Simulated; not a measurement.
**What other settings do to the phonons of SrO (model cell, started as zinc blende)**

Which inputs matter for the phonons of SrO (model cell, started as zinc blende), and which break the run?

Calculated with an electronic-structure code; DFT PBEsol, scalar-relativistic, plane waves, PAW; PAW set soft_1.

Report form: the programs' logs are mostly left out.

The structure was built from a prototype and need not be the compound's stable phase.

**1. Set-up**

It takes space group F-43m (No. 216, cubic). Conventional cell: a = 5.539 Å, b = 5.539 Å, c = 5.539 Å, α = 90.00°, β = 90.00°, γ = 90.00°. Sr has 4 O at 2.40 Å nearest. O has 4 Sr at 2.40 Å nearest. Farther neighbours and most contacts between anions are not listed.

**2. Modes at Γ**

The cell comes from relaxations at this level that are not shown. The zone centre comes first: it holds the modes that light can see, as far as symmetry allows. The response to a homogeneous field gives the Born charges and the dielectric tensor, and its change with displacement the Raman tensors.

File input.yaml:

```yaml
crystal:
  lattice:
    - [0.0, 2.7695061379, 2.7695061379]
    - [2.7695061379, 0.0, 2.7695061379]
    - [2.7695061379, 2.7695061379, 0.0]
  atoms:
    - { symbol: Sr, position: [0.0, 0.0, 0.0] }
    - { symbol: O, position: [0.25, 0.25, 0.25] }
kpoints:
  mp_grid: { grid: [8, 8, 8] }
hamiltonian:
  xc: pbesol
  pseudopotentials: { kind: paw, paw: { folder: soft_1 }, xc_functional: pbe }
scf:
  occupations: { method: fixed }
output:
  eigenvalues: true
phonons:
  method: dfpt
  dielectric: true
  rigid_motions: translations
  raman: true
```

The run is started by

```sh
> dft run input.yaml --threads 4 --pin off --max-ram 10240MiB --backend cpu --events-out ev --progress --plain --runs-dir out
```

The job ended after 23 s (4 threads of AMD EPYC 9R14 (Zen 4), shared host; peak memory 0.69 GiB).

This step gave:

```
gap on the k-mesh                                       : 2.454 eV
volume per atom                                         : 21.24 Å³
sum-rule residual before enforcement                    : 2.41e-4 eV/Å²
miss of the charge sum rule                             : 3.88e-5 e
point group                                             : -43m
highest optical mode at the zone centre (no LO-TO term) : 325.9 cm⁻¹
lowest optical zone-centre mode                         : 325.9 cm⁻¹
mean high-frequency dielectric constant                 : 3.428
largest Born charge (third of the trace)                : 2.129 e
mean static dielectric constant                         : 7.082
top of the zone-centre spectrum with the field          : 468.4 cm⁻¹
```

Without the LO-TO term. Patterns of degenerate modes are one choice out of their space. Modes at Γ, with each element's share of the kinetic energy:

| mode | frequency (cm⁻¹) | symmetry | Sr % | O % |
| --- | --- | --- | --- | --- |
| 1 | 0.0 | acoustic | 85 | 15 |
| 2 | 0.0 | acoustic | 85 | 15 |
| 3 | 0.0 | acoustic | 85 | 15 |
| 4 | 325.9 | T2 | 15 | 85 |
| 5 | 325.9 | T2 | 15 | 85 |
| 6 | 325.9 | T2 | 15 | 85 |

Displacements in mode 6 (325.9 cm⁻¹), the largest set to 1:
```
Sr1  0.00 -0.18  0.00
O2   0.00  1.00  0.00
```

Before it was imposed, the acoustic sum rule was missed by 2.4e-4 eV/Å² and the charge sum rule by 3.9e-5 e. Small misses are needed for a sound result but don't prove that mesh and cutoff are converged. The lowest optical mode is real, 326 cm⁻¹.

**3. Phonons on a q mesh**

Stability and thermal properties need the whole zone. Linear response on a 4×4×4 q mesh gives force constants as far as a supercell of that size would, and the tensors from the zone-centre run are typed in so that the long-range dipole term is interpolated apart.

input.yaml, the sections that differ from step 2:

```yaml
phonons:
  method: dfpt
  qmesh: [4, 4, 4]
  temperatures: { t_max: 1000, t_step: 50 }
  qpath:
    path:
      - [[0.0, 0.0, 0.0], [-0.5, -0.5, 0.0], [-0.375, -0.375, 0.25]]
      - [[-0.375, 0.0, 0.375], [0.0, 0.0, 0.0], [0.0, 0.0, 0.5], [-0.5, -0.25, 0.25], [-0.5, -0.5, 0.0]]
    npoints: 10
  non_analytic_term:
    high_frequency_dielectric_tensor: [[3.4279, 0.0, 0.0], [0.0, 3.4279, 0.0], [0.0, 0.0, 3.4279]]
    born_effective_charges:
      - { species: Sr, tensor: [[2.129, 0.0, 0.0], [0.0, 2.129, 0.0], [0.0, 0.0, 2.129]] }
      - { species: O, tensor: [[-2.129, 0.0, 0.0], [0.0, -2.129, 0.0], [0.0, 0.0, -2.129]] }
    source: "zone-centre run at this cell"
# crystal, kpoints, hamiltonian, scf, output: as in step 2
```

Wall time 30 s (4 threads); peak memory 0.92 GiB; 1.9 min of CPU time.

Numbers from this step:

```yaml
sum_rule_residual_before_enforcement: 2.10e-5 eV/Å²
lowest_frequency_on_the_path: 0 cm⁻¹
highest_frequency_on_the_path_or_at_a_solved_wavevector: 468.4 cm⁻¹
mean_frequency: 234 cm⁻¹
debye_temperature_second_moment: 492 K
logarithmic_mean_frequency: 193.5 cm⁻¹
lowest_mode_on_the_q_mesh_acoustic_modes_at_gamma_apart: 42.36 cm⁻¹
zero_point_energy_per_atom: 43.51 meV
heat_capacity_at_300_k: 22 J/(mol atoms K)
vibrational_entropy_at_300_k: 28.37 J/(mol atoms K)
edges_of_the_widest_gap_between_branches_on_path_and_mesh: 207.8, 297.5 cm⁻¹
```

Frequencies (cm⁻¹) solved at each irreducible wavevector; negative means imaginary. Frequencies by wavevector, by row:

| q in reciprocal lattice units | star | mode 1 | mode 2 | mode 3 | mode 4 | mode 5 | mode 6 |
| --- | --- | --- | --- | --- | --- | --- | --- |
| 0 0 0 | 1 | 0 | 0 | 0 | 325.9 | 325.9 | 325.9 |
| 0 0 0.25 | 8 | 42.4 | 42.4 | 129.5 | 319.3 | 319.3 | 445.3 |
| 0 0 -0.5 | 4 | 61.3 | 61.3 | 207.8 | 312.5 | 312.5 | 407.9 |
| 0 0.25 0.25 | 6 | 74 | 74 | 126 | 313.9 | 313.9 | 449.8 |
| 0 0.25 -0.5 | 24 | 90.4 | 127.6 | 185.7 | 305.4 | 318.1 | 409.3 |
| 0 0.25 -0.25 | 12 | 65.7 | 129.1 | 166.4 | 311.2 | 325.5 | 412.8 |
| 0 -0.5 -0.5 | 3 | 113.2 | 113.2 | 201.1 | 297.9 | 297.9 | 419.5 |
| 0.25 -0.5 -0.25 | 6 | 136 | 149 | 177.2 | 297.5 | 330 | 391.6 |

Symmetry leaves 8 wavevectors to solve. The lowest mode among them, the acoustic zeros apart, lies at q = (0, 0, 0.25) and is real, 42.4 cm⁻¹.

**4. Test: a smaller cell**

The change under test: a smaller cell. A smaller cell should stiffen most modes. Against the base run the input also has a 2×2×2 q mesh, its own field response in place of the typed tensors and a cap on SCF iterations.

input.yaml, the sections that differ from step 3:

```yaml
crystal:
  lattice:
    - [0.0, 2.631030831, 2.631030831]
    - [2.631030831, 0.0, 2.631030831]
    - [2.631030831, 2.631030831, 0.0]
  atoms:
    - { symbol: Sr, position: [0.0, 0.0, 0.0] }
    - { symbol: O, position: [0.25, 0.25, 0.25] }
scf:
  occupations: { method: fixed }
  max_iter: 50
phonons:
  method: dfpt
  dielectric: true
  rigid_motions: translations
  qmesh: [2, 2, 2]
  temperatures: { t_max: 1000, t_step: 50 }
  qpath:
    path:
      - [[0.0, 0.0, 0.0], [-0.5, -0.5, 0.0], [-0.375, -0.375, 0.25]]
      - [[-0.375, 0.0, 0.375], [0.0, 0.0, 0.0], [0.0, 0.0, 0.5], [-0.5, -0.25, 0.25], [-0.5, -0.5, 0.0]]
    npoints: 10
# kpoints, hamiltonian, output: as in step 3
```

Run time: 7.5 s. Hardware: 4 threads; peak memory 0.58 GiB.

The run finished. A setting was moved off its sound value on purpose, so it serves as a test and not as the result.

The fault put into the input: a cell 5 % too short on each side.

**5. Test: SCF threshold 1e-07 eV**

The change under test: SCF threshold 1e-07 eV. Left out, the threshold of a response run is 1e-10 eV or tighter, since second derivatives need a tighter ground state than energies do; the typed value is looser. Against the base run the input also has a 2×2×2 q mesh and its own field response in place of the typed tensors.

Edit input.yaml of step 4 so:

```diff
@@ -2,5 +2,5 @@
   lattice:
-    - [0.0, 2.631030831, 2.631030831]
-    - [2.631030831, 0.0, 2.631030831]
-    - [2.631030831, 2.631030831, 0.0]
+    - [0.0, 2.7695061379, 2.7695061379]
+    - [2.7695061379, 0.0, 2.7695061379]
+    - [2.7695061379, 2.7695061379, 0.0]
   atoms:
@@ -15,3 +15,3 @@
   occupations: { method: fixed }
-  max_iter: 50
+  convergence: { dr2_threshold: 1.0e-07 }
 output:
```

Run time: 9.2 s. Hardware: 4 threads; peak memory 0.61 GiB; 33 s of CPU time.

Numbers from this step:

```yaml
sum_rule_residual_before_enforcement: 6.14e-4 eV/Å²
miss_of_the_charge_sum_rule: 0.001460 e
mean_frequency: 233.9 cm⁻¹
debye_temperature_second_moment: 490 K
logarithmic_mean_frequency: 195.2 cm⁻¹
lowest_mode_on_the_q_mesh_acoustic_modes_at_gamma_apart: 61.26 cm⁻¹
zero_point_energy_per_atom: 43.5 meV
heat_capacity_at_300_k: 22.02 J/(mol atoms K)
vibrational_entropy_at_300_k: 28.16 J/(mol atoms K)
edges_of_the_widest_gap_between_branches_on_path_and_mesh: 207.8, 297.9 cm⁻¹
```

Frequencies (cm⁻¹) solved at each irreducible wavevector; negative means imaginary. Frequencies by wavevector, by row:

| q in reciprocal lattice units | star | mode 1 | mode 2 | mode 3 | mode 4 | mode 5 | mode 6 |
| --- | --- | --- | --- | --- | --- | --- | --- |
| 0 0 0 | 1 | 0 | 0 | 0 | 325.9 | 325.9 | 325.9 |
| 0 0 -0.5 | 4 | 61.3 | 61.3 | 207.8 | 312.5 | 312.5 | 407.9 |
| 0 -0.5 -0.5 | 3 | 113.2 | 113.2 | 201.1 | 297.9 | 297.9 | 419.5 |

Without the LO-TO term. Patterns of degenerate modes are one choice out of their space. Modes at Γ, with each element's share of the kinetic energy:

(Unchanged from step 2.)

With SCF threshold 1e-07 eV the modes at Γ move by less than 0.1 cm⁻¹.

**6. Test: cold smearing 0.2 eV**

The change under test: cold smearing 0.2 eV. Smearing changes how the states near the Fermi level or the gap screen a displacement. Against the base run the input also has a 2×2×2 q mesh and no typed dielectric and Born tensors.

Edit input.yaml of step 5 so:

```diff
@@ -14,4 +14,3 @@
 scf:
-  occupations: { method: fixed }
-  convergence: { dr2_threshold: 1.0e-07 }
+  occupations: { method: cold, width: 0.2 }
 output:
@@ -20,4 +19,2 @@
   method: dfpt
-  dielectric: true
-  rigid_motions: translations
   qmesh: [2, 2, 2]
```

Elapsed: 8.5 s, on 4 threads; peak memory 0.6 GiB.

Numbers from this step:

| Property | Result |
| --- | --- |
| sum-rule residual before enforcement | 1.03e-4 eV/Å² |
| miss of the charge sum rule | 3.96e-5 e |

Frequencies (cm⁻¹) solved at each irreducible wavevector; negative means imaginary. Frequencies by wavevector, by row:

| q in reciprocal lattice units | star | mode 1 | mode 2 | mode 3 | mode 4 | mode 5 | mode 6 |
| --- | --- | --- | --- | --- | --- | --- | --- |
| 0 0 0 | 1 | 0 | 0 | 0 | 325.9 | 325.9 | 325.9 |
| 0 0 -0.5 | 4 | 61.3 | 61.3 | 207.8 | 312.5 | 312.5 | 407.9 |
| 0 -0.5 -0.5 | 3 | 113.2 | 113.2 | 201.1 | 297.9 | 297.9 | 419.5 |

Without the LO-TO term. Patterns of degenerate modes are one choice out of their space. Modes at Γ, with each element's share of the kinetic energy:

(Unchanged from step 2.)

With cold smearing 0.2 eV the modes at Γ move by less than 0.1 cm⁻¹. The gap is many times the width, so the smearing changes the occupations by next to nothing.

**7. Summary of results**

| Quantity | Value |
| --- | --- |
| highest optical mode at the zone centre (no LO-TO term), base | 326 cm⁻¹ |
| lowest optical zone-centre mode, base | 326 cm⁻¹ |
| highest optical mode at the zone centre (no LO-TO term), SCF threshold 1e-07 eV | 326 cm⁻¹ |
| lowest optical zone-centre mode, SCF threshold 1e-07 eV | 326 cm⁻¹ |
| highest optical mode at the zone centre (no LO-TO term), cold smearing 0.2 eV | 326 cm⁻¹ |
| lowest optical zone-centre mode, cold smearing 0.2 eV | 326 cm⁻¹ |

What this shows: Of the tests that ran, the largest move (96.8 cm⁻¹) comes with a smaller cell. With a smaller cell the modes at Γ move by up to 96.8 cm⁻¹, and the result is not to be trusted. With SCF threshold 1e-07 eV the modes at Γ move by less than 0.1 cm⁻¹. With cold smearing 0.2 eV the modes at Γ move by less than 0.1 cm⁻¹. The gap is many times the width, so the smearing changes the occupations by next to nothing. The program warns that the interpolation holds no quadrupole term, so branches close to Γ can be off in this crystal. The PAW files were made for PBE and serve the other functionals too. The starting cell was built on a prototype and not taken from a measurement, so the phase need not exist. These are harmonic frequencies at zero temperature: anharmonic shifts, linewidths and thermal expansion are left out.

[Logs are printed without paths, hosts, clocks, repeated set-up lines and the standing remarks that a program may print on its own settings, such as how far it seeks lower states.]

[Hosts, paths, dates, database ids (printed as entryN), source tags and the programs' standing remarks are cut or masked in the printed files.]
